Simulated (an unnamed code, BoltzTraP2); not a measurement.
**CsCuF2 (invented, alpha-NaFeO2 type): band edges, effective masses and transport**

Wanted: the gap, valleys, effective masses and constant-relaxation-time transport of CsCuF2 (invented, alpha-NaFeO2 type).

Main program and level: unnamed code; DFT LDA, scalar-relativistic, plane waves, PAW.

## 1. Set-up

It takes space group R-3m (No. 166, trigonal). Conventional cell: a = 3.606 Å, b = 3.606 Å, c = 17.667 Å, α = 90.00°, β = 90.00°, γ = 120.00°. Nearest to Cs lie 6 F at 2.55 Å. Nearest to Cu lie 6 F at 2.55 Å. Nearest to F lie 3 Cs at 2.55 Å and 3 Cu at 2.55 Å. Farther neighbours and most contacts between anions are not listed.

Structure file:

```cif
data_structure
_symmetry_space_group_name_H-M 'R-3m:H'
_symmetry_Int_Tables_number 166
_cell_length_a 3.6062
_cell_length_b 3.6062
_cell_length_c 17.6669
_cell_angle_alpha 90.000
_cell_angle_beta 90.000
_cell_angle_gamma 120.000
_cell_volume 198.98
loop_
_atom_site_label
_atom_site_type_symbol
_atom_site_symmetry_multiplicity
_atom_site_Wyckoff_symbol
_atom_site_fract_x
_atom_site_fract_y
_atom_site_fract_z
_atom_site_occupancy
Cs1 Cs 3 a 0.00000 0.00000 0.00000 1
Cu1 Cu 3 b 0.66667 0.33333 0.83333 1
F1 F 6 c 0.33333 0.66667 0.91667 1
```

## 2. A first look on a coarse mesh

A cheap first run: it tells metal from semiconductor and sets the mesh and the occupations of what follows.

File input.yaml:

```yaml
crystal:
  lattice:
    - [1.803122, 1.041033, 5.888973]
    - [-1.803122, 1.041033, 5.888973]
    - [0.0, -2.082066, 5.888973]
  atoms:
    - { symbol: Cs, position: [1.0, 0.0, 0.0] }
    - { symbol: Cu, position: [0.5, 0.5, 0.5] }
    - { symbol: F, position: [0.25, 0.25, 0.25] }
    - { symbol: F, position: [0.75, 0.75, 0.75] }
kpoints:
  mp_grid: { grid: [6, 6, 6] }
hamiltonian:
  xc: lda
scf:
  occupations: { method: gaussian, width: 0.1 }
output:
  forces: true
  stress: true
  eigenvalues: true
```

Started as:

```
dft run input.yaml --threads 2 --pin off --max-ram 5120MiB --backend cpu --events-out ev --progress --plain --runs-dir out
```

Numbers of over 12 decimals in the logs are rounded to 6 here.

What it wrote:

```text
basis.fft_grid_basis auto: the FFT boxes are laid along the combinations [[1, 0, -1], [0, 1, -1], [0, 0, 1]] of the cell's own vectors, 3.606, 3.606 and 6.246 Å long. The dense box has 25×25×45 points. Along the cell's own vectors, as sized, it would have 45×45×45, 3.24 times as many. Of the 12 symmetry operations that the crystal satisfies within crystal.symmetry.tolerance (time reversal apart; of a slab, those that [...]
Engine: dft, x86_64-unknown-linux-gnu
Pseudopotentials: kind: paw
Pseudopotential: Cs, paw, valence charge 9, recommended cutoff 420 eV (normal), Cs.paw
Pseudopotential: Cu, paw, valence charge 19, recommended cutoff 420 eV (normal), Cu.paw
Pseudopotential: F, paw, valence charge 7, recommended cutoff 420 eV (normal), F.paw
Functional definition: SPW92
  exchange = slater_x
  correlation = pw_c
Crystal: 4 atoms, lattice volume = 66.325 Å³
Basis set: ecut = 420 eV, 1273 PW (Γ), FFT grids on a1−a3, a2−a3, a3
Bands: 26, of which v1, the nominal top of the filled ones, is band 21 counted from 1 (20 counted from 0)
Symmetry: 12 space group operations
Space group: R-3m (ITA 166), of the structure as read, at distance tolerance 4.0e-5 Å
k-points: 32 of 216
Non-local potential: Cs, projectors of the file, l = 0: 3, l = 1: 2, l = 2: 2, l = 3: 2
Non-local potential: Cu, projectors of the file, l = 0: 3, l = 1: 2, l = 2: 3, l = 3: 1
Non-local potential: F, projectors of the file, l = 0: 2, l = 1: 2, l = 2: 1
PAW form: soft (Blöchl's): semilocal exchange-correlation on the pseudo side does not see the compensation charge
PAW frozen core: Cs, regenerated for the run's functional, and the local potential with it (the file was generated under x = pbe(κ = 0.804, μ = 0.219515), c = pbe(β = 0.066725))
PAW frozen core: Cu, regenerated for the run's functional, and the local potential with it (the file was generated under x = pbe(κ = 0.804, μ = 0.219515), c = pbe(β = 0.066725))
PAW frozen core: F, regenerated for the run's functional, and the local potential with it (the file was generated under x = pbe(κ = 0.804, μ = 0.219515), c = pbe(β = 0.066725))
PAW one-centre angular grid: Cs, 194 points (default); XC on 64 Gauss nodes
PAW one-centre angular grid: Cu, 590 points (default); XC on 64 Gauss nodes
PAW one-centre angular grid: F, 110 points (default); XC on 64 Gauss nodes
Initial density: superposition of atomic densities (neutral atoms: chi_scale 0, normalization atom), corrected by the library's trained network
Initial wavefunctions: pseudopotential atomic-orbital guess
Functional: x = slater, c = lda
SCF iter   1: F=—  HF=-13647.445378 eV  |F-HF|=—  |Δ(HF+E_count)|=         —  Δρ=1.80e-2  dr2=1.62e-1  ethr=1.77e-3  ⟨swp⟩=5.8  Hψ=3584  notcnv=0
preconditioner: auto → Resta (q_TF=auto, 2.528 Å⁻¹)  ε∞=5.8  [insulator: Δε(μ)=0.536 eV  Ē_g=12.197 eV  σ=0.100 eV  W_gap=1.00  n_scr=22 (ndim 8)  ℏωp=26.6 eV  f_vac=0.022  D(μ)=0.00/eV (n_scr^D=0)  ε∞_Penn≈5.8]
SCF iter   2: F=—  HF=-13647.407271 eV  |F-HF|=—  |Δ(HF+E_count)|=   3.81e-2  Δρ=5.66e-3  dr2=1.02e-2  ethr=3.86e-4  ⟨swp⟩=2.0  Hψ=1748  notcnv=0  defer=27
SCF iter   3: F=—  HF=-13647.404587 eV  |F-HF|=—  |Δ(HF+E_count)|=   2.68e-3  Δρ=2.48e-3  dr2=2.90e-3  ethr=2.43e-5  ⟨swp⟩=2.0  Hψ=1330  notcnv=0  defer=27
SCF iter   4: F=—  HF=-13647.404646 eV  |F-HF|=—  |Δ(HF+E_count)|=   5.88e-5  Δρ=2.49e-3  dr2=2.99e-3  ethr=6.92e-6  ⟨swp⟩=2.0  Hψ=1474  notcnv=0  defer=27
SCF iter   5: F=—  HF=-13647.403598 eV  |F-HF|=—  |Δ(HF+E_count)|=   1.05e-3  Δρ=2.87e-4  dr2=5.14e-5  ethr=6.92e-6  ⟨swp⟩=2.0  Hψ=962  notcnv=0  defer=27
SCF iter   6: F=—  HF=-13647.403571 eV  |F-HF|=—  |Δ(HF+E_count)|=   2.79e-5  Δρ=6.59e-5  dr2=2.16e-6  ethr=1.22e-7  ⟨swp⟩=2.3  Hψ=1215  notcnv=0  defer=27
SCF iter   7: F=—  HF=-13647.403570 eV  |F-HF|=—  |Δ(HF+E_count)|=   1.47e-7  Δρ=1.91e-5  dr2=1.77e-7  ethr=5.15e-9  ⟨swp⟩=2.0  Hψ=1044  notcnv=0  defer=27
SCF iter   8: F=-13647.403570 eV  HF=-13647.403570 eV  |F-HF|=1.49e-8  |Δ(HF+E_count)|=   2.75e-9  Δρ=4.15e-6  dr2=1.05e-8  ethr=2.38e-10  ⟨swp⟩=8.1  Hψ=3619  notcnv=0
SCF 1 converged in 8 iterations: F = -13647.403570 eV  dr2 = 1.05e-8
  greatest PAW one-centre occupation: 1.001 electrons in one spin orbital (limit 2), on the Cu atom at site 1 (counted from 0), in its partial waves of l = 1
SCF converged after 8 iterations
Free energy (F): -13647.403570 eV
Harris-Foulkes:  -13647.403570 eV  (|F-HF|=1.49e-8)
Internal energy: -13647.403558 eV  (E = F + TS)
E sigma→0 (E₀):  -13647.403564 eV
Entropy (-TS):   -0.000013 eV (-0.003 meV/atom)
Fermi energy:    7.672379 eV
--- Per-component energies (eV) ---
  E_band       = -525.937953
  E_kinetic    = 860.734808
  E_local      = -6914.863870  (includes V_loc(G=0)·N_el)
  E_nonlocal   = 606.648558
  E_hartree    = 3008.968635
  E_xc         = -416.404878
  E_vxc        = -442.036661  (∫ρ·V_xc dr)
  E_paw        = -6895.459296  (= ΣΔE_a)
  E_vpaw       = -654.354351  (= ΣTr[D̂ρ^β])
  E_aug_tail   = 0.004344  (compensation charges beyond the density's cutoff)
  E_ewald      = -3897.978578
  E_core_change = 0.946720  (= ΣΔE_core)
  E_smearing   = -0.000013  (= −TS)
  E_closure    = 0.000000  (closes the sum)
  Σ components = -13647.403570   (vs F -13647.403570, Δ=0.00e0)
--- Forces (eV/Å), atoms counted from 1 ---
  atom   1  Cs     0.00000000     0.00000000     0.00000000
  atom   2  Cu    -0.00000000     0.00000000     0.00000000
  atom   3  F      0.00000000    -0.00000000    -2.89653880
  atom   4  F      0.00000000     0.00000000     2.89653880
  max |Σ_I F_I| component: 8.88e-16 eV/Å
--- Stress (GPa, compression-positive) ---
        7.355747       0.000000       0.000000
        0.000000       7.355747      -0.000000
        0.000000      -0.000000       5.571029
  P = ⅓ Tr σ = 6.7608 GPa (67.608 kbar)
--- Band table (eV; the first three rows and the last of 32) ---
  k-point 0: bands = [... 17 lower, 6.9951, 6.9951, 7.2736, 7.2736, 7.8702, 13.6545, 14.0744, 15.6697, ... 1 higher]
  k-point 1: bands = [... 17 lower, 7.0063, 7.0459, 7.3067, 7.3253, 8.5174, 13.1352, 14.2355, 15.7468, ... 1 higher]
  k-point 2: bands = [... 17 lower, 7.0878, 7.1389, 7.3325, 7.3696, 9.4369, 12.0732, 13.5400, 15.1847, ... 1 higher]
  k-point 31: bands = [... 17 lower, 7.0079, 7.0079, 7.3469, 7.3469, 8.9975, 11.9884, 13.4966, 15.5313, ... 1 higher]
```

It took 1.5 s on 2 threads of AMD EPYC 9R45, shared host; peak memory 0.43 GiB; 2.1 s of CPU time.

The column dr2 measures how far the density is from self-consistency, as an energy; F and HF (Harris–Foulkes) agree once it is small.

This step gave:

```yaml
free_energy: -13647.4036 eV
pressure: 6.761 GPa
energy_per_atom: -3411.8509 eV
volume_per_atom: 16.58 Å³
vbm_k: 0, 0, -0.5
cbm_k: 0, 0, 0
gap_on_the_ground_state_mesh: 0.4709 eV
direct_gap_on_the_ground_state_mesh: 0.5966 eV
```

Force by atom:

```tsv
atom	x (eV/Å)	y (eV/Å)	z (eV/Å)	size
Cs1	0.00	0.00	0.00	0.00
Cu2	0.00	0.00	0.00	0.00
F3	0.00	0.00	-2.90	2.90
F4	0.00	0.00	2.90	2.90
```

The cell starts compressed (6.8 GPa), and the mesh shows a gap of 0.47 eV.

## 3. Rough relaxation

The start is far from rest, so a rough relaxation on the coarse mesh comes first.

Edit input.yaml of step 2 so:

```diff
@@ -20 +20,6 @@
   eigenvalues: true
+relax:
+  adjacent_minimum: "off"
+  f_tol: 0.05
+  max_steps: 80
+  cell: { stress_tol: 0.5 }
```

What it wrote:

```text
[...]
Crystal: 4 atoms, lattice volume = 66.325 Å³
Basis set: ecut = 420 eV, 1273 PW (Γ), FFT grids on a1−a3, a2−a3, a3
Bands: 26, of which v1, the nominal top of the filled ones, is band 21 counted from 1 (20 counted from 0)
Symmetry: 12 space group operations
[...]
k-points: 32 of 216
[...]
SCF iter   1: F=—  HF=-13647.445378 eV  |F-HF|=—  |Δ(HF+E_count)|=         —  Δρ=1.80e-2  dr2=1.62e-1  ethr=1.77e-3  ⟨swp⟩=5.8  Hψ=3584  notcnv=0
[...]
SCF iter   8: F=-13647.403570 eV  HF=-13647.403570 eV  |F-HF|=1.49e-8  |Δ(HF+E_count)|=   2.74e-9  Δρ=4.15e-6  dr2=1.05e-8  ethr=2.38e-10  ⟨swp⟩=8.1  Hψ=3622  notcnv=0
SCF 1 converged in 8 iterations: F = -13647.403570 eV  dr2 = 1.05e-8
[...]
relax step   1: F+E_penalty+E_count = -13647.40357046 eV  Δ(F+E_penalty+E_count) = +0.000e0 eV  max|allowed force component| = 2.897e0 eV/Å  Δτ_max = 0.0000 Å  P = +6.761 GPa  Ω = 66.325 Å³  (8 SCF iters, dr2 threshold 1.00e-7 eV, accepted)
Crystal: 4 atoms, lattice volume = 68.712 Å³
Basis set: ecut = 420 eV, 1297 PW (Γ), FFT grids on a1−a3, a2−a3, a3
[...]
iter 1 solved again at ethr=1.15e-3 eV; its pass at ethr=3.10e-3 eV (dr2=4.81e-1 eV) is discarded
[...]
SCF iter   8: F=-13648.294918 eV  HF=-13648.294918 eV  |F-HF|=2.38e-7  |Δ(HF+E_count)|=   9.17e-7  Δρ=2.01e-5  dr2=2.52e-7  ethr=9.52e-10  ⟨swp⟩=7.5  Hψ=4451  notcnv=0
SCF 2 converged in 8 iterations: F = -13648.294918 eV  dr2 = 2.52e-7
relax step   2: F+E_penalty+E_count = -13648.29491781 eV  Δ(F+E_penalty+E_count) = -8.913e-1 eV  max|allowed force component| = 1.562e0 eV/Å  Δτ_max = 0.1950 Å  P = -1.259 GPa  Ω = 68.712 Å³  energy of the carried Pulay correction = -8.005e-3 eV  (8 SCF iters, dr2 threshold 4.00e-7 eV, accepted)
Crystal: 4 atoms, lattice volume = 64.908 Å³
Basis set: ecut = 420 eV, 1249 PW (Γ), FFT grids on a1−a3, a2−a3, a3
[...]
SCF iter   9: F=-13648.795528 eV  HF=-13648.795528 eV  |F-HF|=9.12e-9  |Δ(HF+E_count)|=   3.82e-8  Δρ=7.65e-6  dr2=2.37e-8  ethr=9.52e-10  ⟨swp⟩=8.6  Hψ=3829  notcnv=0
SCF 3 converged in 9 iterations: F = -13648.795528 eV  dr2 = 2.37e-8
relax step   3: F+E_penalty+E_count = -13648.79552819 eV  Δ(F+E_penalty+E_count) = -5.006e-1 eV  max|allowed force component| = 7.301e-1 eV/Å  Δτ_max = 0.1948 Å  P = -1.043 GPa  Ω = 64.908 Å³  energy of the carried Pulay correction = +4.893e-3 eV  (9 SCF iters, dr2 threshold 4.00e-7 eV, accepted)
[...]
relax step   4: F+E_penalty+E_count = -13648.90912440 eV  Δ(F+E_penalty+E_count) = -1.136e-1 eV  max|allowed force component| = 2.044e-1 eV/Å  Δτ_max = 0.1791 Å  P = +2.213 GPa  Ω = 60.977 Å³  energy of the carried Pulay correction = +1.903e-2 eV  (8 SCF iters, dr2 threshold 4.00e-7 eV, accepted)
[...]
relax step   5: F+E_penalty+E_count = -13648.93825102 eV  Δ(F+E_penalty+E_count) = -2.913e-2 eV  max|allowed force component| = 6.484e-2 eV/Å  Δτ_max = 0.0026 Å  P = +0.658 GPa  Ω = 61.971 Å³  energy of the carried Pulay correction = +1.537e-2 eV  (7 SCF iters, dr2 threshold 4.00e-7 eV, accepted)
[...]
relax step   6: F+E_penalty+E_count = -13648.93820365 eV  Δ(F+E_penalty+E_count) = +4.737e-5 eV  max|allowed force component| = 4.293e-3 eV/Å  Δτ_max = 0.0117 Å  P = -0.015 GPa  Ω = 62.562 Å³  energy of the carried Pulay correction = +1.323e-2 eV  (7 SCF iters, dr2 threshold 4.00e-7 eV, accepted)
[...]
SCF iter   6: F=-13648.929884 eV  HF=-13648.929884 eV  |F-HF|=2.54e-9  |Δ(HF+E_count)|=   3.15e-9  Δρ=2.43e-6  dr2=2.58e-9  ethr=9.52e-12  ⟨swp⟩=4.9  Hψ=3050  notcnv=0
SCF 7 converged in 6 iterations: F = -13648.929884 eV  dr2 = 2.58e-9
relax step   7: F+E_penalty+E_count = -13648.92988394 eV  Δ(F+E_penalty+E_count) = +8.320e-3 eV  max|allowed force component| = 3.154e-3 eV/Å  Δτ_max = 0.0000 Å  P = -0.275 GPa  Ω = 62.562 Å³  stress off target by 4.48e-1 GPa  SCF on the basis re-selected at this cell (its energy is not comparable with the rows above)  (6 SCF iters)
basis re-selected at this cell: Δ(F+E_penalty+E_count) = +8.320e-3 eV, ΔP = -0.260 GPa vs the last step (what re-selecting the basis moved, of the pressure what is left beyond the Pulay correction that the steps carried, after the strain that the cell walked since its last selection, with what the two solves' SCF thresholds leave and, on support functions, any second-order correction that the steps lacked; it is no measure of the basis error at this ecutwfc). The dense FFT grid was sized anew with the basis: this SCF ran on 25×25×40 points, the steps before it on 25×25×45, so part of this shift can come from that change (see relax.cell in the input reference). [rest of the remark cut]
SCF converged after 6 iterations
Free energy (F): -13648.929884 eV
[...]
Internal energy: -13648.929884 eV  (E = F + TS)
E sigma→0 (E₀):  -13648.929884 eV
Entropy (-TS):   -0.000000 eV (-0.000 meV/atom)
Fermi energy:    10.095456 eV
[...]
--- Forces (eV/Å), atoms counted from 1 ---
  atom   1  Cs     0.00000000     0.00000000    -0.00000000
  atom   2  Cu     0.00000000     0.00000000    -0.00000000
  atom   3  F      0.00000000     0.00000000    -0.00315389
  atom   4  F     -0.00000000    -0.00000000     0.00315389
  max |Σ_I F_I| component: 1.05e-30 eV/Å
--- Stress (GPa, compression-positive) ---
       -0.188094       0.000000      -0.000000
        0.000000      -0.188094      -0.000000
       -0.000000      -0.000000      -0.447850
  P = ⅓ Tr σ = -0.2747 GPa (-2.747 kbar)
--- Band table (eV; the first three rows and the last of 32) ---
  k-point 0: bands = [... 17 lower, 8.6602, 8.6602, 9.7384, 9.7384, 10.3976, 12.6112, 15.0694, 15.1620, ... 1 higher]
  k-point 1: bands = [... 17 lower, 8.7112, 8.7414, 9.6218, 9.6888, 11.1953, 12.9770, 13.9418, 15.9468, ... 1 higher]
  k-point 2: bands = [... 17 lower, 8.7587, 8.8653, 9.3557, 9.6028, 11.7424, 12.5503, 14.7791, 15.8484, ... 1 higher]
  k-point 31: bands = [... 17 lower, 8.7010, 8.7010, 9.7667, 9.7667, 11.9604, 12.1588, 13.3987, 15.1295, ... 1 higher]
--- Relaxed structure (6 steps of the walk, 6 accepted, 1 SCFs on fresh bases) ---
  F+E_penalty+E_count = -13648.92988394 eV   max|allowed force component| = 3.154e-3 eV/Å   (the final SCF, on the basis selected at the relaxed cell)
  cell:  # Å, volume = 62.5616 Å³
    - [1.797341, 1.037696, 5.590574]
    - [-1.797341, 1.037696, 5.590574]
    - [0, -2.075391, 5.590574]
  atoms:
    - { symbol: Cs, position: [1.0, 5.551115123125783e-17, 0.0] }
    - { symbol: Cu, position: [0.5, 0.5, 0.5] }
    - { symbol: F, position: [0.218611, 0.218611, 0.218611] }
    - { symbol: F, position: [0.781389, 0.781389, 0.781389] }
```

It took 4.7 s on 2 threads; peak memory 0.45 GiB.

Relaxation path:

```tsv
step	energy less that of the first step (eV)	largest force component (eV/Å)	pressure (GPa)	volume (Å³)
1	0.0000	2.8965	6.76	66.33
2	-0.8913	1.5616	-1.26	68.71
3	-1.3920	0.7301	-1.04	64.91
4	-1.5056	0.2044	2.21	60.98
5	-1.5347	0.0648	0.66	61.97
6	-1.5346	0.0043	-0.01	62.56
7*	-1.5263	0.0032	-0.27	62.56
```

Relaxation steps marked * repeat the geometry before them on a plane-wave basis chosen anew for their cell, so energy and pressure can jump there.

The run keeps the 12 symmetry operations that it works with, so distortions that break them were not tested.

```tsv
conventional cell, symmetrised	before	after	change
a (Å)	3.606	3.595	-0.3 %
b (Å)	3.606	3.595	-0.3 %
c (Å)	17.667	16.772	-5.1 %
volume (Å³/atom)	16.58	15.64	-5.7 %
```

The atoms that moved most (Å, as changes of fractional coordinates times the final cell):

```tsv
atom	dx	dy	dz	length
F4	0.000	0.000	0.526	0.526
F3	0.000	0.000	-0.526	0.526
```

Numbers from this step:

```yaml
free_energy: -13648.9299 eV
pressure: -0.2747 GPa
energy_per_atom: -3412.2325 eV
volume_per_atom: 15.64 Å³
vbm_k: -0.5, -0.5, -0.5
gap_on_the_ground_state_mesh: 0.6309 eV
direct_gap_on_the_ground_state_mesh: 0.6592 eV
```

The relaxation ends with a largest force component of 0.0032 eV/Å and a pressure of -0.27 GPa.

## 4. Relaxing the structure

Gaps and masses hang on the geometry, which is therefore relaxed at this level first.

File input.yaml:

```yaml
crystal:
  lattice:
    - [1.7973413524, 1.0376955136, 5.5905743658]
    - [-1.7973413524, 1.0376955136, 5.5905743658]
    - [0.0, -2.0753910273, 5.5905743658]
  atoms:
    - { symbol: Cs, position: [1.0, 0.0, 0.0] }
    - { symbol: Cu, position: [0.5, 0.5, 0.5] }
    - { symbol: F, position: [0.2186112764, 0.2186112764, 0.2186112764] }
    - { symbol: F, position: [0.7813887236, 0.7813887236, 0.7813887236] }
kpoints:
  mp_grid: { grid: [9, 9, 9] }
hamiltonian:
  xc: lda
scf:
  occupations: { method: gaussian, width: 0.02 }
output:
  forces: true
  stress: true
  eigenvalues: true
relax:
  adjacent_minimum: "off"
  f_tol: 0.005
  max_steps: 80
  cell: { stress_tol: 0.05 }
```

What it wrote:

```text
[...]
Crystal: 4 atoms, lattice volume = 62.562 Å³
Basis set: ecut = 420 eV, 1195 PW (Γ), FFT grids on a1−a3, a2−a3, a3
Bands: 26, of which v1, the nominal top of the filled ones, is band 21 counted from 1 (20 counted from 0)
Symmetry: 12 space group operations
[...]
k-points: 85 of 729
[...]
cell:  # Å, volume = 62.2621 Å³
    - [1.798801, 1.038538, 5.554787]
    - [-1.798801, 1.038538, 5.554787]
    - [0, -2.077076, 5.554787]
  atoms:
    - { symbol: Cs, position: [1.0, 5.551115123125783e-17, -5.551115123125783e-17] }
    - { symbol: Cu, position: [0.5, 0.5, 0.500000] }
    - { symbol: F, position: [0.218362, 0.218362, 0.218362] }
    - { symbol: F, position: [0.781638, 0.781638, 0.781638] }
[key lines of the parts left out:]
SCF converged after 5 iterations
Free energy (F): -13648.930401 eV
Fermi energy:    10.144898 eV
P = ⅓ Tr σ = 0.0006 GPa (0.006 kbar)
```

The job ended after 9.4 s (2 threads; peak memory 0.51 GiB).

Step by step:

```tsv
step	energy less that of the first step (eV)	largest force component (eV/Å)	pressure (GPa)	volume (Å³)
1	0.0000	0.0030	-0.27	62.56
2	-0.0016	0.0484	0.24	62.12
3	-0.0011	0.0076	-0.07	62.37
4	-0.0015	0.0003	0.00	62.29
5*	-0.0006	0.0004	-0.02	62.29
6	-0.0007	0.0003	0.00	62.26
7*	-0.0005	0.0004	0.00	62.26
```

Relaxation steps marked * repeat the geometry before them on a plane-wave basis chosen anew for their cell, so energy and pressure can jump there. Relaxation step 2 was tried and not accepted.

Forces are held to the 12 operations that the run works with; a distortion that breaks them can't arise in this run.

```tsv
conventional cell, symmetrised	before	after	change
a (Å)	3.595	3.598	+0.1 %
b (Å)	3.595	3.598	+0.1 %
c (Å)	16.772	16.664	-0.6 %
volume (Å³/atom)	15.64	15.57	-0.5 %
```

Numbers from this step:

```
free energy                         : -13648.9304 eV
pressure                            : 6.39e-4 GPa
energy per atom                     : -3412.2326 eV
volume per atom                     : 15.57 Å³
VBM k                               : 0.4444, 0.4444, 0.4444
gap on the ground-state mesh        : 0.6503 eV
direct gap on the ground-state mesh : 0.6780 eV
```

[end of part 1 of 3]

[Launcher and loader lines and one remark on files are left out of these logs.]

[Logs are printed without paths, hosts, clocks, repeated set-up lines and the standing remarks that a program may print on its own settings, such as how far it seeks lower states.]

[Hosts, paths, dates, database ids (printed as entryN), source tags and the programs' standing remarks are cut or masked in the printed files.]
